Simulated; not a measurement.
# The 1T-PbF2 bilayer (AA) between two gates

How do the bands of the 1T-PbF2 bilayer (AA) follow a displacement field between two gates?

Method: plane-wave DFT, PBE-D3(BJ), built-in PAW.

## (1) Set-up

The cell holds 6 atoms: 4 F and 2 Pb. Cell: a = 2.749 Å, b = 2.749 Å, c = 45.815 Å, α = 90.0°, β = 90.0°, γ = 120.0°. Regions: layer 1: 1T-PbF2, 3 atoms (2 F and 1 Pb); layer 2: 1T-PbF2, 3 atoms (2 F and 1 Pb). Vacuum lies along c.

## (2) Relaxation

The starting cell is a guess, so the in-plane lattice and the atoms are relaxed first, with the slab cut off from its images along the normal.

input.yaml

```yaml
crystal:
  lattice:
    - [2.749142, 0.0, 0.0]
    - [-1.374571, 2.3808268106, 0.0]
    - [0.0, 0.0, 45.8146892531]
  atoms:
    - { symbol: F, position: [0.6666666667, 0.3333333333, 0.4190795641] }
    - { symbol: Pb, position: [0.0, 0.0, 0.4448065161] }
    - { symbol: F, position: [0.3333333333, 0.6666666667, 0.4705334682] }
    - { symbol: F, position: [0.6666666667, 0.3333333333, 0.5294665318] }
    - { symbol: Pb, position: [0.0, 0.0, 0.5551934839] }
    - { symbol: F, position: [0.3333333333, 0.6666666667, 0.5809204359] }
  periodic: [true, true, false]
kpoints:
  mp_grid: { grid: [12, 12, 1] }
hamiltonian:
  xc: pbe
  dispersion: d3bj
scf:
  occupations: { method: fermi_dirac, width: 0.05 }
  convergence: { dr2_threshold: 1.0e-09 }
relax:
  f_tol: 0.004
  max_steps: 90
  cell: {}
output:
  write_potential: true
  write_density: true
  volumetric_format: npy
```

Launch:

```bash
$ dft run input.yaml --threads 4 --pin off --max-ram 6144MiB --backend cpu --events-out ev --progress --plain --runs-dir out
```

Numbers of over 12 decimals in the logs are rounded to 6 here.

What it wrote:

```text
Warning: relax.cell: scf.convergence.dr2_threshold = 1e-9 eV is looser than the 1.97842591385e-10 eV advised for a relaxation that steers and ends on the stress (1e-10 eV for each atom of the cell: 6, times the square of relax.cell.stress_2d_tol = 0.05 N/m over 17.4 Å (the atoms' height at the walk's start and 5 Å past either face), 2.871e-2 GPa, over a crystal's default 0.05). What an SCF threshold leaves in a stress goes as its square root, and in the free energy as the threshold itself, and one threshold admits the most on a small cell: [figures from the program's tests cut] Set scf.convergence.dr2_threshold to 1.97842591385e-10 eV or tighter. [rest of the remark cut]
Engine: dft, x86_64-unknown-linux-gnu
Pseudopotentials: kind: paw
Pseudopotential: F, paw, valence charge 7, recommended cutoff 420 eV (normal), F.paw
Pseudopotential: Pb, paw, valence charge 14, recommended cutoff 420 eV (normal), Pb.paw
Functional definition: PBE
  parameter kappa = 0.804
  parameter beta = 0.066725
  exchange = pbe_x(kappa = kappa, mu = beta*pi^2/3)
  correlation = pbe_c(beta = beta)
Crystal: 6 atoms, lattice volume = 299.868 Å³
Basis set: ecut = 420 eV, 5883 PW (Γ), exchange–correlation on 40×40×640 points (8 copies of the dense FFT grid, shifted against one another)
Bands: 34, of which v1, the nominal top of the filled ones, is band 28 counted from 1 (27 counted from 0)
Symmetry: 12 space group operations
Space group: P-3m1 (ITA 164), of the structure as read, at distance tolerance 6.7e-5 Å
k-points: 19 of 144
Non-local potential: F, projectors of the file, l = 0: 2, l = 1: 2, l = 2: 1
Non-local potential: Pb, projectors of the file, l = 0: 2, l = 1: 2, l = 2: 2, l = 3: 2
PAW form: soft (Blöchl's): semilocal exchange-correlation on the pseudo side does not see the compensation charge
PAW one-centre angular grid: F, 110 points (default); XC on 64 Gauss nodes
PAW one-centre angular grid: Pb, 590 points (default); XC on 64 Gauss nodes
Initial density: superposition of atomic densities (neutral atoms: chi_scale 0, normalization atom), corrected by the library's trained network
Initial wavefunctions: pseudopotential atomic-orbital guess
Functional: x = pbe(κ = 0.804, μ = 0.219515), c = pbe(β = 0.066725)
SCF iter   1: F=—  HF=-27025.567422 eV  |F-HF|=—  |Δ(HF+E_count)|=         —  Δρ=1.33e-2  dr2=3.62e-1  ethr=1.77e-3  ⟨swp⟩=25.6  Hψ=7554  notcnv=0
preconditioner: auto → LDOS  [metal: Δε(μ)=0.040 eV  Ē_g=19.871 eV  σ=0.050 eV  W_gap=0.19  n_scr=30 (ndim 8)  ℏωp=16.0 eV  f_vac=0.777  D(μ)=0.64/eV (n_scr^D=8)  β→1.0]
SCF iter   2: F=—  HF=-27025.552085 eV  |F-HF|=—  |Δ(HF+E_count)|=   1.53e-2  Δρ=1.04e-2  dr2=2.41e-1  ethr=6.46e-4  ⟨swp⟩=6.6  Hψ=2253  notcnv=0  defer=25
SCF iter   3: F=—  HF=-27025.485156 eV  |F-HF|=—  |Δ(HF+E_count)|=   6.69e-2  Δρ=9.70e-4  dr2=6.16e-3  ethr=4.31e-4  ⟨swp⟩=6.4  Hψ=1997  notcnv=0  defer=25
SCF iter   4: F=—  HF=-27025.484271 eV  |F-HF|=—  |Δ(HF+E_count)|=   8.84e-4  Δρ=5.81e-4  dr2=8.33e-4  ethr=1.10e-5  ⟨swp⟩=4.0  Hψ=1964  notcnv=0  defer=25
SCF iter   5: F=—  HF=-27025.484136 eV  |F-HF|=—  |Δ(HF+E_count)|=   1.35e-4  Δρ=1.12e-4  dr2=2.66e-5  ethr=1.49e-6  ⟨swp⟩=3.5  Hψ=1576  notcnv=0  defer=25
SCF iter   6: F=—  HF=-27025.484148 eV  |F-HF|=—  |Δ(HF+E_count)|=   1.23e-5  Δρ=2.49e-5  dr2=9.59e-7  ethr=4.74e-8  ⟨swp⟩=4.4  Hψ=2004  notcnv=0  defer=25
SCF iter   7: F=—  HF=-27025.484223 eV  |F-HF|=—  |Δ(HF+E_count)|=   7.44e-5  Δρ=9.76e-6  dr2=1.52e-7  ethr=1.71e-9  ⟨swp⟩=3.6  Hψ=1768  notcnv=0  defer=25
SCF iter   8: F=—  HF=-27025.484223 eV  |F-HF|=—  |Δ(HF+E_count)|=   6.85e-8  Δρ=2.52e-6  dr2=1.09e-8  ethr=2.71e-10  ⟨swp⟩=3.7  Hψ=1556  notcnv=0  defer=25
SCF iter   9: F=—  HF=-27025.484223 eV  |F-HF|=—  |Δ(HF+E_count)|=   2.87e-8  Δρ=1.09e-6  dr2=1.88e-9  ethr=1.79e-12  ⟨swp⟩=17.8  Hψ=7776  notcnv=0
SCF iter  10: F=-27025.484223 eV  HF=-27025.484223 eV  |F-HF|=6.48e-10  |Δ(HF+E_count)|=   1.72e-9  Δρ=2.41e-7  dr2=1.08e-10  ethr=1.79e-12  ⟨swp⟩=14.4  Hψ=6351  notcnv=0
SCF 1 converged in 10 iterations: F = -27025.484223 eV  dr2 = 1.08e-10
  greatest PAW one-centre occupation: 0.994 electrons in one spin orbital (limit 2), on the Pb atom at site 4 (counted from 0), in its partial waves of l = 2
relax step   1: F+E_penalty+E_count = -27025.48422284 eV  Δ(F+E_penalty+E_count) = +0.000e0 eV  max|allowed force component| = 1.522e1 eV/Å  Δτ_max = 0.0000 Å  P = +205.492 N/m  Ω = 299.868 Å³  fix = [c, alpha, beta]  reactions: c +0.000 N/m  (10 SCF iters, accepted)
Crystal: 6 atoms, lattice volume = 318.632 Å³
Basis set: ecut = 420 eV, 6273 PW (Γ), exchange–correlation on 40×40×640 points (8 copies of the dense FFT grid, shifted against one another)
Initial density: handed on by an earlier stage of this run
Initial wavefunctions: those handed on with the density
iter 1 solved again at ethr=2.18e-3 eV; its pass at ethr=3.10e-3 eV (dr2=1.22e0 eV) is discarded
SCF iter   1: F=—  HF=-27038.133406 eV  |F-HF|=—  |Δ(HF+E_count)|=         —  Δρ=1.84e-2  dr2=1.22e0  ethr=2.18e-3  ⟨swp⟩=1.4  Hψ=5927  notcnv=0
preconditioner: auto → Resta (q_TF=auto, 2.042 Å⁻¹)  ε∞=1.7  [insulator: Δε(μ)=0.585 eV  Ē_g=18.432 eV  σ=0.050 eV  W_gap=0.99  n_scr=28 (ndim 8)  ℏωp=15.6 eV  f_vac=0.773  D(μ)=0.00/eV (n_scr^D=0)  ε∞_Penn≈1.7  vacuum switching on, ρ_ref=2.5e-2 e/Å³]
SCF iter   2: F=—  HF=-27037.667761 eV  |F-HF|=—  |Δ(HF+E_count)|=   4.66e-1  Δρ=6.77e-3  dr2=1.03e-1  ethr=2.18e-3  ⟨swp⟩=5.1  Hψ=1652  notcnv=0  defer=16
SCF iter   3: F=—  HF=-27037.635865 eV  |F-HF|=—  |Δ(HF+E_count)|=   3.19e-2  Δρ=2.88e-3  dr2=1.09e-2  ethr=1.85e-4  ⟨swp⟩=5.6  Hψ=2009  notcnv=0  defer=31
SCF iter   4: F=—  HF=-27037.633382 eV  |F-HF|=—  |Δ(HF+E_count)|=   2.48e-3  Δρ=8.51e-4  dr2=8.77e-4  ethr=1.95e-5  ⟨swp⟩=4.1  Hψ=1637  notcnv=0  defer=30
SCF iter   5: F=—  HF=-27037.633698 eV  |F-HF|=—  |Δ(HF+E_count)|=   3.17e-4  Δρ=4.41e-4  dr2=9.34e-4  ethr=1.57e-6  ⟨swp⟩=4.2  Hψ=1705  notcnv=0  defer=32
SCF iter   6: F=—  HF=-27037.633559 eV  |F-HF|=—  |Δ(HF+E_count)|=   1.39e-4  Δρ=8.68e-5  dr2=2.06e-5  ethr=1.57e-6  ⟨swp⟩=4.1  Hψ=1189  notcnv=0  defer=30
SCF iter   7: F=—  HF=-27037.633523 eV  |F-HF|=—  |Δ(HF+E_count)|=   3.68e-5  Δρ=2.95e-5  dr2=1.24e-6  ethr=3.69e-8  ⟨swp⟩=3.8  Hψ=1706  notcnv=0  defer=30
SCF iter   8: F=—  HF=-27037.633605 eV  |F-HF|=—  |Δ(HF+E_count)|=   8.25e-5  Δρ=9.87e-6  dr2=1.29e-7  ethr=2.21e-9  ⟨swp⟩=3.6  Hψ=1596  notcnv=0  defer=30
SCF iter   9: F=—  HF=-27037.633605 eV  |F-HF|=—  |Δ(HF+E_count)|=   7.49e-8  Δρ=3.62e-6  dr2=3.00e-8  ethr=2.31e-10  ⟨swp⟩=3.8  Hψ=1747  notcnv=0  defer=30
[...]
relax step  21: F+E_penalty+E_count = -27049.07973389 eV  Δ(F+E_penalty+E_count) = -2.186e-2 eV  max|allowed force component| = 2.975e-2 eV/Å  Δτ_max = 0.1526 Å  P = -1.191 N/m  Ω = 621.703 Å³  energy of the carried Pulay correction = -7.395e-2 eV  fix = [c, alpha, beta]  reactions: c -0.000 N/m  (10 SCF iters, accepted)
relax step  22: F+E_penalty+E_count = -27049.09920207 eV  Δ(F+E_penalty+E_count) = -1.947e-2 eV  max|allowed force component| = 2.500e-2 eV/Å  Δτ_max = 0.0161 Å  P = +0.292 N/m  Ω = 611.175 Å³  energy of the carried Pulay correction = -6.104e-2 eV  fix = [c, alpha, beta]  reactions: c +0.000 N/m  (9 SCF iters, accepted)
relax step  23: F+E_penalty+E_count = -27049.09817497 eV  Δ(F+E_penalty+E_count) = +1.027e-3 eV  max|allowed force component| = 3.090e-3 eV/Å  Δτ_max = 0.0096 Å  P = +0.003 N/m  Ω = 612.350 Å³  energy of the carried Pulay correction = -6.250e-2 eV  fix = [c, alpha, beta]  reactions: c +0.000 N/m  (8 SCF iters, accepted)
relax step  24: F+E_penalty+E_count = -27049.09798645 eV  Δ(F+E_penalty+E_count) = +1.885e-4 eV  max|allowed force component| = 5.911e-4 eV/Å  Δτ_max = 0.0040 Å  P = -0.003 N/m  Ω = 612.510 Å³  energy of the carried Pulay correction = -6.270e-2 eV  fix = [c, alpha, beta]  reactions: c -0.000 N/m  (7 SCF iters, accepted)
relax step  25: F+E_penalty+E_count = -27049.18437380 eV  Δ(F+E_penalty+E_count) = -8.639e-2 eV  max|allowed force component| = 2.325e-3 eV/Å  Δτ_max = 0.0000 Å  P = +0.789 N/m  Ω = 612.510 Å³  fix = [c, alpha, beta]  reactions: c +0.000 N/m  stress off target by 7.89e-1 N/m on what of the cell is left free  SCF on the basis re-selected at this cell (its energy is not comparable with the rows above)  (9 SCF iters)
relax step  26: F+E_penalty+E_count = -27049.18526855 eV  Δ(F+E_penalty+E_count) = -8.948e-4 eV  max|allowed force component| = 1.519e-3 eV/Å  Δτ_max = 0.0261 Å  P = +0.168 N/m  Ω = 619.794 Å³  energy of the carried Pulay correction = -3.779e-3 eV  fix = [c, alpha, beta]  reactions: c +0.000 N/m  (9 SCF iters, accepted)
relax step  27: F+E_penalty+E_count = -27049.18434715 eV  Δ(F+E_penalty+E_count) = +9.214e-4 eV  max|allowed force component| = 8.857e-5 eV/Å  Δτ_max = 0.0067 Å  P = -0.000 N/m  Ω = 621.901 Å³  energy of the carried Pulay correction = -4.947e-3 eV  fix = [c, alpha, beta]  reactions: c -0.000 N/m  (8 SCF iters, accepted)
iter 1 solved again at ethr=1.39e-7 eV; its pass at ethr=3.10e-3 eV (dr2=7.76e-5 eV) is discarded
SCF iter   1: F=—  HF=-27049.189203 eV  |F-HF|=—  |Δ(HF+E_count)|=         —  Δρ=6.78e-5  dr2=4.07e-6  ethr=1.39e-7  ⟨swp⟩=5.7  Hψ=6484  notcnv=0
preconditioner: auto → Resta (q_TF=auto, 1.827 Å⁻¹)  ε∞=1.5  [insulator: Δε(μ)=3.057 eV  Ē_g=15.553 eV  σ=0.050 eV  W_gap=1.00  n_scr=26 (ndim 8)  ℏωp=11.1 eV  f_vac=0.806  D(μ)=0.00/eV (n_scr^D=0)  ε∞_Penn≈1.5  vacuum switching on, ρ_ref=1.8e-2 e/Å³]
SCF iter   2: F=—  HF=-27049.189474 eV  |F-HF|=—  |Δ(HF+E_count)|=   2.71e-4  Δρ=2.97e-5  dr2=1.64e-6  ethr=7.27e-9  ⟨swp⟩=2.8  Hψ=1301  notcnv=0
SCF iter   3: F=—  HF=-27049.189557 eV  |F-HF|=—  |Δ(HF+E_count)|=   8.33e-5  Δρ=1.67e-5  dr2=3.23e-7  ethr=2.93e-9  ⟨swp⟩=2.9  Hψ=1044  notcnv=0
SCF iter   4: F=—  HF=-27049.189601 eV  |F-HF|=—  |Δ(HF+E_count)|=   4.33e-5  Δρ=1.22e-6  dr2=2.65e-9  ethr=5.77e-10  ⟨swp⟩=3.1  Hψ=1404  notcnv=0
SCF iter   5: F=—  HF=-27049.189601 eV  |F-HF|=—  |Δ(HF+E_count)|=   6.77e-7  Δρ=6.99e-7  dr2=3.17e-9  ethr=1.79e-12  ⟨swp⟩=17.8  Hψ=5936  notcnv=0
SCF iter   6: F=-27049.189601 eV  HF=-27049.189601 eV  |F-HF|=1.24e-9  |Δ(HF+E_count)|=   1.17e-9  Δρ=9.49e-8  dr2=5.54e-11  ethr=1.79e-12  ⟨swp⟩=7.2  Hψ=4253  notcnv=0
SCF 28 converged in 6 iterations: F = -27049.189601 eV  dr2 = 5.54e-11
relax step  28: F+E_penalty+E_count = -27049.18960124 eV  Δ(F+E_penalty+E_count) = -5.254e-3 eV  max|allowed force component| = 3.141e-4 eV/Å  Δτ_max = 0.0000 Å  P = +0.038 N/m  Ω = 621.901 Å³  fix = [c, alpha, beta]  reactions: c +0.000 N/m  stress off target by 3.80e-2 N/m on what of the cell is left free  SCF on the basis re-selected at this cell (its energy is not comparable with the rows above)  (6 SCF iters)
basis re-selected at this cell: Δ(F+E_penalty+E_count) = -5.254e-3 eV, ΔP = +0.038 N/m vs the last step (what re-selecting the basis moved, of the pressure what is left beyond the Pulay correction that the steps carried, after the strain that the cell walked since its last selection, with what the two solves' SCF thresholds leave and, on support functions, any second-order correction that the steps lacked; it is no m [...]
WARN: The output density's exchange-correlation potential varies sharply where the density is thin. Do not read a vacuum level from v_tot or v_xc, or from such a field of the output density. On a cell that repeats whose density bears no net charge and no dipole along the vacuum's axis use v_es (v_loc + v_h of the components); under efield.dipole_correction with no amplitude use v_es + v_field, which holds any externa [...]
SCF converged after 6 iterations
Free energy (F): -27049.189601 eV
Harris-Foulkes:  -27049.189601 eV  (|F-HF|=1.24e-9)
Internal energy: -27049.189601 eV  (E = F + TS)
E sigma→0 (E₀):  -27049.189601 eV
Fermi energy:    -5.404409 eV
--- Per-component energies (eV) ---
  E_band       = -928.954855
  E_kinetic    = 1394.847607
  E_local      = -189419.956154  (includes V_loc(G=0)·N_el)
  E_nonlocal   = 994.013117
  E_hartree    = 93847.542989
  E_xc         = -762.218200
  E_vxc        = -674.829961  (∫ρ·V_xc dr)
  E_paw        = -21604.022496  (= ΣΔE_a)
  E_vpaw       = -918.122435  (= ΣTr[D̂ρ^β])
  E_aug_tail   = 0.008221  (compensation charges beyond the density's cutoff)
  E_ewald      = 88501.218163
  E_disp       = -0.622849  (pairwise vdW)
  E_smearing   = -0.000000  (= −TS)
  E_closure    = 0.000000  (closes the sum)
  Σ components = -27049.189601   (vs F -27049.189601, Δ=0.00e0)
--- Forces (eV/Å), atoms counted from 1 ---
  atom   1  F      0.00000000    -0.00000000    -0.00031412
  atom   2  Pb     0.00000000     0.00000000    -0.00002647
  atom   3  F     -0.00000000     0.00000000     0.00020220
  atom   4  F      0.00000000    -0.00000000    -0.00020220
  atom   5  Pb     0.00000000    -0.00000000     0.00002647
  atom   6  F      0.00000000     0.00000000     0.00031412
  max |Σ_I F_I| component: 2.78e-17 eV/Å
--- 2D stress c σ (N/m, compression-positive) ---
        0.037958      -0.000000      -0.000000
       -0.000000       0.037958      -0.000000
       -0.000000      -0.000000       0.000000
  P = ½ c Tr σ = 0.0380 N/m
--- Band table (eV; the first three rows and the last of 19) ---
  k-point 0: bands = [... 24 lower, -9.1617, -8.7601, -8.5649, -8.0717, -3.9202, -2.9006, -0.2427 (-0.2435°), -0.1212 (-0.1252°), ... 2 higher]
  k-point 1: bands = [... 24 lower, -8.9912, -8.7323, -8.4552, -8.0415, -3.8242, -2.8041, -0.2511 (-0.2513°), -0.0592 (-0.0617°), ... 2 higher]
  k-point 2: bands = [... 24 lower, -8.8791, -8.6889, -8.1553, -7.9299, -3.5675, -2.5437, -0.7096 (-0.7096°), -0.2997 (-0.2997°), ... 2 higher]
  k-point 18: bands = [... 24 lower, -8.6632, -8.6632, -7.0459, -6.9770, -2.0909, -0.9922, -0.9922, -0.8824, ... 2 higher]
  ° read free of the cell's end (the report's vacuum.weakly_bound_levels)
--- Relaxed structure (24 steps of the walk, 24 accepted, 4 SCFs on fresh bases) ---
  F+E_penalty+E_count = -27049.18960124 eV   max|allowed force component| = 3.141e-4 eV/Å   (the final SCF, on the basis selected at the relaxed cell)
  cell:  # Å, volume = 621.9005 Å³
    - [3.959066, 0.0, 0]
    - [-1.979533, 3.428652, 0]
    - [0, 0, 45.8146892531]
  atoms:
    - { symbol: F, position: [0.666667, 0.333333, 0.431616] }
    - { symbol: Pb, position: [0, 0, 0.453734] }
    - { symbol: F, position: [0.333333, 0.666667, 0.475819] }
    - { symbol: F, position: [0.666667, 0.333333, 0.524181] }
    - { symbol: Pb, position: [0, 0, 0.546266] }
    - { symbol: F, position: [0.333333, 0.666667, 0.568384] }
```

It took 1.8 min on 4 threads of Intel Xeon Platinum 8488C (Sapphire Rapids), shared host; peak memory 1.2 GiB; 6.8 min of CPU time.

Step by step (22 of 28):

| step | energy less that of the first step (eV) | largest force component (eV/Å) | volume (Å³) |
| --- | --- | --- | --- |
| 1 | 0.0000 | 15.2166 | 299.87 |
| 2 | -12.1494 | 6.7612 | 318.63 |
| 4 | -19.1528 | 1.1364 | 381.63 |
| 5 | -19.9022 | 0.3113 | 415.98 |
| 6 | -19.9416 | 0.0630 | 425.14 |
| 7 | -19.9439 | 0.0279 | 424.18 |
| 9 | -19.9443 | 0.0007 | 423.78 |
| 10* | -21.2573 | 0.0273 | 423.78 |
| 11 | -22.0879 | 0.0368 | 460.18 |
| 13 | -22.8459 | 0.1362 | 536.46 |
| 14 | -22.8573 | 0.0611 | 546.06 |
| 15 | -22.8632 | 0.0328 | 543.63 |
| 16 | -22.8612 | 0.0172 | 546.05 |
| 18 | -22.8625 | 0.0003 | 545.59 |
| 19* | -23.3754 | 0.0115 | 545.59 |
| 20 | -23.5737 | 0.0608 | 579.28 |
| 22 | -23.6150 | 0.0250 | 611.18 |
| 23 | -23.6140 | 0.0031 | 612.35 |
| 24 | -23.6138 | 0.0006 | 612.51 |
| 25* | -23.7002 | 0.0023 | 612.51 |
| 27 | -23.7001 | 0.0001 | 621.90 |
| 28* | -23.7054 | 0.0003 | 621.90 |

Relaxation steps marked * repeat the geometry before them on a plane-wave basis chosen anew for their cell, so energy and pressure can jump there. Other such steps can lie between the rows shown.

Forces are held to the 12 operations that the run works with; a distortion that breaks them can't arise in this run.

| cell as run | before | after | change |
| --- | --- | --- | --- |
| a (Å) | 2.749 | 3.959 | +44.0 % |
| b (Å) | 2.749 | 3.959 | +44.0 % |

The atoms that moved most (Å, along periodic axes as changes of fractional coordinates times the final cell, across vacuum about the mean position):

| atom | dx | dy | dz | length |
| --- | --- | --- | --- | --- |
| F6 | 0.000 | 0.000 | -0.574 | 0.574 |
| F1 | 0.000 | 0.000 | 0.574 | 0.574 |
| Pb2 | 0.000 | 0.000 | 0.409 | 0.409 |
| Pb5 | 0.000 | 0.000 | -0.409 | 0.409 |
| F4 | 0.000 | 0.000 | -0.242 | 0.242 |
| F3 | 0.000 | 0.000 | 0.242 | 0.242 |

Final coordinates:

```xyz
6
Lattice="3.9591 0.0000 0.0000 -1.9795 3.4287 0.0000 0.0000 0.0000 45.8147" Properties=species:S:1:pos:R:3
F     1.9795    1.1429   19.7744
Pb    0.0000    0.0000   20.7877
F     0.0000    2.2858   21.7995
F     1.9795    1.1429   24.0152
Pb    0.0000    0.0000   25.0270
F     0.0000    2.2858   26.0403
```

Numbers from this step:

- gap on the k-mesh: 3.057 eV

The lattice constant a goes from 2.749 to 3.959 Å.

(Continued in part 2 of 3.)

[Logs are printed without paths, hosts, clocks, repeated set-up lines and the standing remarks that a program may print on its own settings, such as how far it seeks lower states.]

[Hosts, paths, dates, database ids (printed as entryN), source tags and the programs' standing remarks are cut or masked in the printed files.]

[Maps of the electrostatic potential energy from the program leave out the sawtooth potential of an applied field or a dipole correction, so their vacuum need not be flat; planar profiles and work functions include it.]
